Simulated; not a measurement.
## S on Mo(100): change of the work function

Aim: the work function of Mo(100) at several coverages of S (top site), and the dipole that each adsorbate carries.

Calculated with an electronic-structure code; plane-wave DFT, PBE-D3(BJ), built-in PAW, in the first sound run; inputs show where later runs differ.

### Step 1. The starting structure

The cell holds 5 atoms: 5 Mo. Cell: a = 3.150 Å, b = 3.150 Å, c = 24.300 Å, α = 90.0°, β = 90.0°, γ = 90.0°. Vacuum lies along c.

### Step 2. The clean slab

The bare slab comes first, as the zero from which every change is counted. The two lowest layers are held at bulk places and the upper ones relax. The dipole correction removes the false field that a one-sided slab makes across the periodic vacuum, so each face gets a flat vacuum level of its own.

input.yaml

```yaml
crystal:
  lattice:
    - [3.15, 0.0, 0.0]
    - [0.0, 3.15, 0.0]
    - [0.0, 0.0, 24.3]
  atoms:
    - { symbol: Mo, position: [0.0, 0.0, 0.3703703704] }
    - { symbol: Mo, position: [0.5, 0.5, 0.4351851852] }
    - { symbol: Mo, position: [0.0, 0.0, 0.5] }
    - { symbol: Mo, position: [0.5, 0.5, 0.5648148148] }
    - { symbol: Mo, position: [0.0, 0.0, 0.6296296296] }
kpoints:
  mp_grid: { grid: [10, 10, 1] }
hamiltonian:
  xc: pbe
  dispersion: d3bj
scf:
  occupations: { method: fermi_dirac, width: 0.1 }
  convergence: { dr2_threshold: 1.0e-08 }
efield:
  axis: 3
  dipole_correction: true
  ramp_position: 0.97
  ramp_width: 0.06
relax:
  f_tol: 0.02
  max_steps: 60
  constraints: [{ sites: [0, 1] }]
output:
  write_potential: true
  write_density: true
  volumetric_format: npy
```

Run with:

```console
> dft run input.yaml --threads 4 --pin off --max-ram 12288MiB --backend cpu --events-out ev --progress --plain --runs-dir out
```

Numbers of over 12 decimals in the logs are rounded to 6 here.

What it wrote:

```text
Engine: dft, aarch64-unknown-linux-gnu
Pseudopotentials: kind: paw
Pseudopotential: Mo, paw, valence charge 14, recommended cutoff 420 eV (normal), Mo.paw
Functional definition: PBE
  parameter kappa = 0.804
  parameter beta = 0.066725
  exchange = pbe_x(kappa = kappa, mu = beta*pi^2/3)
  correlation = pbe_c(beta = beta)
Crystal: 5 atoms, lattice volume = 241.117 Å³
Basis set: ecut = 420 eV, 4761 PW (Γ), exchange–correlation on 48×48×360 points (8 copies of the dense FFT grid, shifted against one another)
Bands: 42, of which v1, the nominal top of the filled ones, is band 35 counted from 1 (34 counted from 0)
Symmetry: 8 space group operations
k-points: 21 of 100
Non-local potential: Mo, projectors of the file, l = 0: 3, l = 1: 2, l = 2: 2, l = 3: 1
PAW form: soft (Blöchl's): semilocal exchange-correlation on the pseudo side does not see the compensation charge
PAW one-centre angular grid: Mo, 590 points (default); XC on 64 Gauss nodes
Initial density: superposition of atomic densities (neutral atoms: chi_scale 0, normalization atom), corrected by the library's trained network
Initial wavefunctions: pseudopotential atomic-orbital guess
Functional: x = pbe(κ = 0.804, μ = 0.219515), c = pbe(β = 0.066725)
SCF iter   1: F=—  HF=-24778.369306 eV  |F-HF|=—  |Δ(HF+E_count)|=         —  Δρ=7.96e-3  dr2=5.79e-1  ethr=1.77e-3  p=0.000 e·Å  D=1.23e-14 V/Å  ΔV_dip=-0.00 eV  dr2_dipole=1.33e-8  V_vac-E_F(+/−)=4.02/4.02 eV  ⟨swp⟩=8.5  Hψ=4171  notcnv=0
efield: sawtooth ramp at fractional position 0.9700 (set: `efield.ramp_position`, or a place that a band, a saddle search or an elastic batch's reference lends), width 0.0600; the density the first Hamiltonian is built on has a dipole p = 0.000 e·Å; the dipole correction subtracts the counter field D = 1.23e-14 V/Å, which shifts the + side's vacuum level by -0.00 eV against the − side's; the planar-averaged density in the ramp window peaks in size at 8.8e-6 e/Å³
preconditioner: auto → LDOS  [metal: Δε(μ)=0.010 eV  Ē_g=3.489 eV  σ=0.100 eV  W_gap=0.03  n_scr=44 (ndim 8)  ℏωp=13.1 eV  f_vac=0.585  D(μ)=7.62/eV (n_scr^D=62)  β→1.0]
SCF iter   2: F=—  HF=-24778.338307 eV  |F-HF|=—  |Δ(HF+E_count)|=   3.10e-2  Δρ=3.98e-3  dr2=7.06e-2  ethr=8.27e-4  p=-0.000 e·Å  D=-1.97e-6 V/Å  ΔV_dip=0.00 eV  dr2_dipole=3.27e-8  V_vac-E_F(+/−)=3.96/3.96 eV  ⟨swp⟩=2.1  Hψ=1189  notcnv=0
SCF iter   3: F=—  HF=-24778.334232 eV  |F-HF|=—  |Δ(HF+E_count)|=   4.08e-3  Δρ=1.53e-3  dr2=1.08e-2  ethr=1.01e-4  p=-0.000 e·Å  D=-1.78e-6 V/Å  ΔV_dip=0.00 eV  dr2_dipole=7.63e-10  V_vac-E_F(+/−)=3.96/3.96 eV  ⟨swp⟩=2.0  Hψ=1276  notcnv=0
SCF iter   4: F=—  HF=-24778.333603 eV  |F-HF|=—  |Δ(HF+E_count)|=   6.29e-4  Δρ=3.16e-4  dr2=7.11e-4  ethr=1.54e-5  p=-0.000 e·Å  D=-9.45e-7 V/Å  ΔV_dip=0.00 eV  dr2_dipole=2.12e-12  V_vac-E_F(+/−)=3.97/3.97 eV  ⟨swp⟩=2.2  Hψ=1152  notcnv=0
SCF iter   5: F=—  HF=-24778.333617 eV  |F-HF|=—  |Δ(HF+E_count)|=   1.39e-5  Δρ=9.32e-5  dr2=3.12e-5  ethr=1.02e-6  p=-0.000 e·Å  D=-5.14e-7 V/Å  ΔV_dip=0.00 eV  dr2_dipole=4.66e-13  V_vac-E_F(+/−)=3.97/3.97 eV  ⟨swp⟩=2.2  Hψ=1159  notcnv=0
SCF iter   6: F=—  HF=-24778.333653 eV  |F-HF|=—  |Δ(HF+E_count)|=   3.63e-5  Δρ=3.51e-5  dr2=4.28e-6  ethr=4.45e-8  p=-0.000 e·Å  D=-1.99e-7 V/Å  ΔV_dip=0.00 eV  dr2_dipole=3.36e-14  V_vac-E_F(+/−)=3.97/3.97 eV  ⟨swp⟩=2.5  Hψ=1330  notcnv=0
SCF iter   7: F=—  HF=-24778.333971 eV  |F-HF|=—  |Δ(HF+E_count)|=   3.18e-4  Δρ=1.21e-5  dr2=1.27e-6  ethr=6.11e-9  p=-0.000 e·Å  D=-8.84e-8 V/Å  ΔV_dip=0.00 eV  dr2_dipole=1.07e-11  V_vac-E_F(+/−)=3.97/3.97 eV  ⟨swp⟩=2.4  Hψ=1474  notcnv=0
SCF iter   8: F=—  HF=-24778.333971 eV  |F-HF|=—  |Δ(HF+E_count)|=   5.38e-7  Δρ=3.87e-6  dr2=7.60e-8  ethr=1.81e-9  p=-0.000 e·Å  D=-4.54e-8 V/Å  ΔV_dip=0.00 eV  dr2_dipole=6.26e-13  V_vac-E_F(+/−)=3.97/3.97 eV  ⟨swp⟩=2.4  Hψ=1373  notcnv=0
SCF iter   9: F=—  HF=-24778.333971 eV  |F-HF|=—  |Δ(HF+E_count)|=   1.22e-7  Δρ=1.46e-6  dr2=1.25e-8  ethr=1.43e-11  p=-0.000 e·Å  D=-3.38e-8 V/Å  ΔV_dip=0.00 eV  dr2_dipole=1.81e-12  V_vac-E_F(+/−)=3.97/3.97 eV  ⟨swp⟩=11.0  Hψ=6632  notcnv=0
SCF iter  10: F=-24778.333971 eV  HF=-24778.333971 eV  |F-HF|=1.45e-9  |Δ(HF+E_count)|=   8.41e-9  Δρ=6.26e-7  dr2=2.95e-9  ethr=1.43e-11  p=-0.000 e·Å  D=-6.17e-9 V/Å  ΔV_dip=0.00 eV  dr2_dipole=1.40e-13  V_vac-E_F(+/−)=3.97/3.97 eV  ⟨swp⟩=9.7  Hψ=5885  notcnv=0
SCF 1 converged in 10 iterations: F = -24778.333971 eV  dr2 = 2.95e-9
  greatest PAW one-centre occupation: 0.998 electrons in one spin orbital (limit 2), on the Mo atom at site 0 (counted from 0), in its partial waves of l = 0
relax step   1: F+E_penalty+E_count = -24778.33397141 eV  Δ(F+E_penalty+E_count) = +0.000e0 eV  max|allowed force component| = 1.436e0 eV/Å  Δτ_max = 0.0000 Å  (10 SCF iters, accepted)
Initial density: handed on by an earlier stage of this run
Initial wavefunctions: those handed on with the density
iter 1 solved again at ethr=1.34e-3 eV; its pass at ethr=3.10e-3 eV (dr2=9.38e-1 eV) is discarded
SCF iter   1: F=—  HF=-24778.497809 eV  |F-HF|=—  |Δ(HF+E_count)|=         —  Δρ=1.05e-2  dr2=1.19e0  ethr=1.34e-3  p=-0.000 e·Å  D=-2.75e-7 V/Å  ΔV_dip=0.00 eV  dr2_dipole=2.75e-1  V_vac-E_F(+/−)=4.00/4.00 eV  ⟨swp⟩=1.6  Hψ=3216  notcnv=0
efield: sawtooth ramp at fractional position 0.9700 (set: `efield.ramp_position`, or a place that a band, a saddle search or an elastic batch's reference lends), width 0.0600; the density the first Hamiltonian is built on has a dipole p = -0.000 e·Å; the dipole correction subtracts the counter field D = -2.75e-7 V/Å, which shifts the + side's vacuum level by +0.00 eV against the − side's; the planar-averaged density in the ramp window peaks in size at 1.3e-6 e/Å³
preconditioner: auto → LDOS  [metal: Δε(μ)=0.016 eV  Ē_g=3.637 eV  σ=0.100 eV  W_gap=0.04  n_scr=44 (ndim 8)  ℏωp=13.1 eV  f_vac=0.593  D(μ)=6.89/eV (n_scr^D=52)  β→1.0]
SCF iter   2: F=—  HF=-24778.470715 eV  |F-HF|=—  |Δ(HF+E_count)|=   2.71e-2  Δρ=5.89e-3  dr2=2.00e-1  ethr=1.34e-3  p=0.002 e·Å  D=1.37e-3 V/Å  ΔV_dip=-0.03 eV  dr2_dipole=2.23e-3  V_vac-E_F(+/−)=3.93/3.96 eV  ⟨swp⟩=2.9  Hψ=1413  notcnv=0
SCF iter   3: F=—  HF=-24778.460120 eV  |F-HF|=—  |Δ(HF+E_count)|=   1.06e-2  Δρ=3.36e-3  dr2=7.53e-2  ethr=2.86e-4  p=0.001 e·Å  D=1.09e-3 V/Å  ΔV_dip=-0.03 eV  dr2_dipole=8.55e-4  V_vac-E_F(+/−)=3.94/3.97 eV  ⟨swp⟩=2.4  Hψ=1530  notcnv=0
SCF iter   4: F=—  HF=-24778.454182 eV  |F-HF|=—  |Δ(HF+E_count)|=   5.94e-3  Δρ=8.63e-4  dr2=6.44e-3  ethr=1.08e-4  p=0.002 e·Å  D=1.32e-3 V/Å  ΔV_dip=-0.03 eV  dr2_dipole=2.96e-4  V_vac-E_F(+/−)=3.94/3.97 eV  ⟨swp⟩=2.0  Hψ=1144  notcnv=0
[...]
SCF iter   6: F=—  HF=-24778.481424 eV  |F-HF|=—  |Δ(HF+E_count)|=   4.50e-6  Δρ=3.55e-5  dr2=1.14e-5  ethr=1.52e-7  p=0.006 e·Å  D=4.53e-3 V/Å  ΔV_dip=-0.11 eV  dr2_dipole=3.17e-6  V_vac-E_F(+/−)=3.89/4.00 eV  ⟨swp⟩=2.2  Hψ=1272  notcnv=0
SCF iter   7: F=—  HF=-24778.481434 eV  |F-HF|=—  |Δ(HF+E_count)|=   9.82e-6  Δρ=2.78e-5  dr2=4.61e-6  ethr=1.62e-8  p=0.006 e·Å  D=4.14e-3 V/Å  ΔV_dip=-0.10 eV  dr2_dipole=4.90e-8  V_vac-E_F(+/−)=3.90/4.00 eV  ⟨swp⟩=2.6  Hψ=1533  notcnv=0
SCF iter   8: F=—  HF=-24778.481745 eV  |F-HF|=—  |Δ(HF+E_count)|=   3.11e-4  Δρ=9.52e-6  dr2=5.55e-7  ethr=6.58e-9  p=0.005 e·Å  D=3.90e-3 V/Å  ΔV_dip=-0.09 eV  dr2_dipole=4.96e-8  V_vac-E_F(+/−)=3.90/4.00 eV  ⟨swp⟩=2.0  Hψ=1194  notcnv=0
SCF iter   9: F=—  HF=-24778.481745 eV  |F-HF|=—  |Δ(HF+E_count)|=   9.69e-8  Δρ=2.94e-6  dr2=5.18e-8  ethr=7.92e-10  p=0.005 e·Å  D=3.88e-3 V/Å  ΔV_dip=-0.09 eV  dr2_dipole=1.76e-9  V_vac-E_F(+/−)=3.90/4.00 eV  ⟨swp⟩=2.6  Hψ=1314  notcnv=0
SCF iter  10: F=-24778.481745 eV  HF=-24778.481745 eV  |F-HF|=3.23e-9  |Δ(HF+E_count)|=   5.01e-8  Δρ=1.19e-6  dr2=5.82e-9  ethr=1.43e-11  p=0.005 e·Å  D=3.86e-3 V/Å  ΔV_dip=-0.09 eV  dr2_dipole=1.59e-11  V_vac-E_F(+/−)=3.90/4.00 eV  ⟨swp⟩=10.3  Hψ=6567  notcnv=0
SCF 3 converged in 10 iterations: F = -24778.481745 eV  dr2 = 5.82e-9
relax step   3: F+E_penalty+E_count = -24778.48174518 eV  Δ(F+E_penalty+E_count) = -2.784e-2 eV  max|allowed force component| = 3.663e-1 eV/Å  Δτ_max = 0.1147 Å  (10 SCF iters, accepted)
[...]
relax step   4: F+E_penalty+E_count = -24778.49363884 eV  Δ(F+E_penalty+E_count) = -1.189e-2 eV  max|allowed force component| = 6.153e-2 eV/Å  Δτ_max = 0.0613 Å  (10 SCF iters, accepted)
SCF iter   1: F=—  HF=-24778.493758 eV  |F-HF|=—  |Δ(HF+E_count)|=         —  Δρ=7.15e-4  dr2=5.52e-3  ethr=1.59e-4  p=0.005 e·Å  D=3.88e-3 V/Å  ΔV_dip=-0.09 eV  dr2_dipole=9.70e-4  V_vac-E_F(+/−)=3.90/3.99 eV  ⟨swp⟩=1.9  Hψ=1252  notcnv=0
efield: sawtooth ramp at fractional position 0.9700 (set: `efield.ramp_position`, or a place that a band, a saddle search or an elastic batch's reference lends), width 0.0600; the density the first Hamiltonian is built on has a dipole p = 0.005 e·Å; the dipole correction subtracts the counter field D = 3.88e-3 V/Å, which shifts the + side's vacuum level by -0.09 eV against the − side's; the planar-averaged density in the ramp window peaks in size at 1.4e-6 e/Å³
preconditioner: auto → LDOS  [metal: Δε(μ)=0.021 eV  Ē_g=3.623 eV  σ=0.100 eV  W_gap=0.05  n_scr=44 (ndim 8)  ℏωp=13.1 eV  f_vac=0.593  D(μ)=7.16/eV (n_scr^D=52)  β→1.0]
SCF iter   2: F=—  HF=-24778.493635 eV  |F-HF|=—  |Δ(HF+E_count)|=   1.23e-4  Δρ=3.86e-4  dr2=1.13e-3  ethr=7.88e-6  p=0.005 e·Å  D=3.99e-3 V/Å  ΔV_dip=-0.10 eV  dr2_dipole=7.03e-5  V_vac-E_F(+/−)=3.90/3.99 eV  ⟨swp⟩=1.6  Hψ=1090  notcnv=0
SCF iter   3: F=—  HF=-24778.493588 eV  |F-HF|=—  |Δ(HF+E_count)|=   4.69e-5  Δρ=2.40e-4  dr2=4.16e-4  ethr=1.62e-6  p=0.005 e·Å  D=3.94e-3 V/Å  ΔV_dip=-0.10 eV  dr2_dipole=2.71e-5  V_vac-E_F(+/−)=3.90/3.99 eV  ⟨swp⟩=2.1  Hψ=1218  notcnv=0
SCF iter   4: F=—  HF=-24778.493566 eV  |F-HF|=—  |Δ(HF+E_count)|=   2.28e-5  Δρ=4.84e-5  dr2=1.44e-5  ethr=5.95e-7  p=0.005 e·Å  D=3.91e-3 V/Å  ΔV_dip=-0.09 eV  dr2_dipole=1.19e-6  V_vac-E_F(+/−)=3.90/3.99 eV  ⟨swp⟩=2.0  Hψ=1150  notcnv=0
SCF iter   5: F=—  HF=-24778.493570 eV  |F-HF|=—  |Δ(HF+E_count)|=   4.32e-6  Δρ=2.49e-5  dr2=4.96e-6  ethr=2.06e-8  p=0.005 e·Å  D=3.89e-3 V/Å  ΔV_dip=-0.09 eV  dr2_dipole=1.90e-7  V_vac-E_F(+/−)=3.90/3.99 eV  ⟨swp⟩=2.0  Hψ=1224  notcnv=0
SCF iter   6: F=—  HF=-24778.493887 eV  |F-HF|=—  |Δ(HF+E_count)|=   3.17e-4  Δρ=5.80e-6  dr2=2.32e-7  ethr=7.08e-9  p=0.005 e·Å  D=3.87e-3 V/Å  ΔV_dip=-0.09 eV  dr2_dipole=1.03e-10  V_vac-E_F(+/−)=3.90/3.99 eV  ⟨swp⟩=2.0  Hψ=1068  notcnv=0
SCF iter   7: F=—  HF=-24778.493887 eV  |F-HF|=—  |Δ(HF+E_count)|=   6.53e-8  Δρ=2.05e-6  dr2=2.75e-8  ethr=3.32e-10  p=0.005 e·Å  D=3.85e-3 V/Å  ΔV_dip=-0.09 eV  dr2_dipole=3.64e-9  V_vac-E_F(+/−)=3.90/3.99 eV  ⟨swp⟩=2.6  Hψ=1647  notcnv=0
SCF iter   8: F=-24778.493887 eV  HF=-24778.493887 eV  |F-HF|=1.93e-10  |Δ(HF+E_count)|=   1.49e-8  Δρ=7.64e-7  dr2=3.74e-9  ethr=1.43e-11  p=0.005 e·Å  D=3.83e-3 V/Å  ΔV_dip=-0.09 eV  dr2_dipole=3.40e-10  V_vac-E_F(+/−)=3.90/3.99 eV  ⟨swp⟩=10.0  Hψ=6334  notcnv=0
SCF 5 converged in 8 iterations: F = -24778.493887 eV  dr2 = 3.74e-9
relax step   5: F+E_penalty+E_count = -24778.49388743 eV  Δ(F+E_penalty+E_count) = -2.486e-4 eV  max|allowed force component| = 6.279e-3 eV/Å  Δτ_max = 0.0096 Å  (8 SCF iters, accepted)
NSCF: frozen V_eff on 21 k-points
the band table was solved once a step of the walk had ended and its energy, with any forces and stress, was formed, with the checks that follow a solve (4072 applications of the Hamiltonian). They found nothing against the state; the energy, forces and stress were not computed again (output.eigenvalues in the input reference)
WARN: The output density's exchange-correlation potential varies sharply where the density is thin. Do not read a vacuum level from v_tot or v_xc, or from such a field of the output density. On a cell that repeats whose density bears no net charge and no dipole along the vacuum's axis use v_es (v_loc + v_h of the components); under efield.dipole_correction with no amplitude use v_es + v_field, which holds any externa [...]
SCF converged after 8 iterations
Free energy (F): -24778.493887 eV
Harris-Foulkes:  -24778.493887 eV  (|F-HF|=1.93e-10)
Internal energy: -24778.271097 eV  (E = F + TS)
E sigma→0 (E₀):  -24778.382492 eV
Entropy (-TS):   -0.222791 eV (-44.558 meV/atom)
Fermi energy:    4.227664 eV
Dipole field:    D = 0.003808 V/Å  (p = 0.005074 e·Å, saw-weighted, corrected)
Work function:   Φ+ = 3.9001 eV   Φ− = 3.9926 eV
Levels:          The Fermi level and band energies are counted from a zero that moves with the ramp; work functions are not
--- Per-component energies (eV) ---
  E_band       = -1436.396397
  E_kinetic    = 2199.968876
  E_local      = -89084.959681  (includes V_loc(G=0)·N_el)
  E_nonlocal   = 718.640119
  E_hartree    = 43294.847194
  E_xc         = -912.539431
  E_vxc        = -1138.333838  (∫ρ·V_xc dr)
  E_paw        = -16007.502776  (= ΣΔE_a)
  E_vpaw       = -721.431530  (= ΣTr[D̂ρ^β])
  E_aug_tail   = 0.000215  (compensation charges beyond the density's cutoff)
  E_efield     = 0.000010  (sawtooth field / dipole correction)
  E_vefield    = 0.013364  (∫n·V_field dr)
  E_ewald      = 35015.783227
  E_disp       = -2.508849  (pairwise vdW)
  E_smearing   = -0.222791  (= −TS)
  E_closure    = 0.000000  (closes the sum)
  Σ components = -24778.493887   (vs F -24778.493887, Δ=0.00e0)
--- Forces (eV/Å), atoms counted from 1 ---
  atom   1  Mo    -0.00000000     0.00000000     1.13891290
  atom   2  Mo    -0.00000000     0.00000000    -1.13555416
  atom   3  Mo     0.00000000     0.00000000    -0.00627938
  atom   4  Mo    -0.00000000     0.00000000    -0.00246299
  atom   5  Mo     0.00000000     0.00000000     0.00541082
  max |Σ_I F_I| component: 2.72e-5 eV/Å
--- Band table (eV; the first three rows and the last of 21) ---
  k-point 0: bands = [... 31 lower, 3.4123, 3.4123, 3.8952, 4.0867, 4.1367, 4.1367, 4.1529, 4.2026, ... 3 higher]
  k-point 1: bands = [... 31 lower, 3.4055, 3.5574, 3.6786, 3.7165, 4.1828, 4.3410, 4.5923, 4.8187, ... 3 higher]
  k-point 2: bands = [... 31 lower, 3.1091, 3.4059, 3.4405, 3.5688, 4.5879, 4.7387, 4.8742, 4.9127, ... 3 higher]
  k-point 20: bands = [... 31 lower, 3.5625, 3.5625, 5.6170, 5.7504, 6.0403, 6.0403, 6.1446, 6.3865, ... 3 higher]
--- Relaxed structure (5 steps of the walk, 5 accepted, 0 SCFs on fresh bases) ---
  F+E_penalty+E_count = -24778.49388743 eV   max|allowed force component| = 6.279e-3 eV/Å
  atoms:
    - { symbol: Mo, position: [0.0, 0.0, 0.3703703704] }
    - { symbol: Mo, position: [0.5, 0.5, 0.4351851852] }
    - { symbol: Mo, position: [0, 0.0, 0.497929] }
    - { symbol: Mo, position: [0.5, 0.5, 0.564833] }
    - { symbol: Mo, position: [0, 0.0, 0.621382] }
```

It took 30 s on 4 threads of Arm Neoverse V1, shared host; peak memory 0.62 GiB; 1.9 min of CPU time.

Relaxation path:

```
step  energy less that of the first step (eV)  largest force component (eV/Å)
   1                                   0.0000                          1.4364
   2                                  -0.1199                          0.6901
   3                                  -0.1478                          0.3663
   4                                  -0.1597                          0.0615
   5                                  -0.1599                          0.0063
```

Forces are held to the 8 operations that the run works with; a distortion that breaks them can't arise in this run.

The atoms that moved most (Å):

```
atom     dx     dy      dz  length
 Mo5  0.000  0.000  -0.200   0.200
 Mo3  0.000  0.000  -0.050   0.050
```

The relaxed structure:

```xyz
5
Lattice="3.1500 0.0000 0.0000 0.0000 3.1500 0.0000 0.0000 0.0000 24.3000" Properties=species:S:1:pos:R:3
Mo    0.0000    0.0000    9.0000
Mo    1.5750    1.5750   10.5750
Mo    0.0000    0.0000   12.0997
Mo    1.5750    1.5750   13.7254
Mo    0.0000    0.0000   15.0996
```

Numbers from this step:

```
energy at zero smearing        : -24778.3825 eV
work function, upper face      : 3.900 eV
work function, lower face      : 3.993 eV
dipole along the normal        : 0.005074 e·Å
step between the vacuum levels : -0.09254 eV
```

Running mean over 1.575 Å of the planar mean; the ramp of the sawtooth is left out. Table of electron's electrostatic potential energy less the Fermi level by z:

```
z (Å)  electron's electrostatic potential energy less the Fermi level (eV)
  3.0                                                                 3.99
  3.5                                                                 3.99
  4.0                                                                 3.99
  4.5                                                                 3.99
  5.0                                                                 3.98
  5.5                                                                 3.96
  6.0                                                                 3.91
  6.5                                                                 3.74
  7.0                                                                 3.25
  7.5                                                                 1.69
  8.0                                                                -2.54
  8.5                                                                -8.21
  9.0                                                                -11.5
  9.5                                                                -12.3
 10.0                                                                -12.5
 10.5                                                                -12.8
 11.0                                                                -13.3
 11.5                                                                -13.4
 12.0                                                                -13.0
 12.5                                                                -12.5
 13.0                                                                -12.3
 13.5                                                                -12.9
 14.0                                                                -14.2
 14.5                                                                -14.6
 15.0                                                                -13.0
 15.5                                                                -9.32
 16.0                                                                -3.65
 16.5                                                                 1.11
 17.0                                                                 3.03
 17.5                                                                 3.60
 18.0                                                                 3.80
 18.5                                                                 3.87
 19.0                                                                 3.89
 19.5                                                                 3.90
 20.0                                                                 3.90
 20.5                                                                 3.90
 21.0                                                                 3.90
```

The relaxation took 5 steps and lowered the energy by 0.16 eV; the largest force on the free atoms ends at 0.0063 eV/Å.

The work function of the upper face is 3.90 eV.

[end of part 1 of 5]

[Logs are printed without paths, hosts, clocks, repeated set-up lines and the standing remarks that a program may print on its own settings, such as how far it seeks lower states.]

[Hosts, paths, dates, database ids (printed as entryN), source tags and the programs' standing remarks are cut or masked in the printed files.]

[Maps of the electrostatic potential energy from the program leave out the sawtooth potential of an applied field or a dipole correction, so their vacuum need not be flat; planar profiles and work functions include it.]
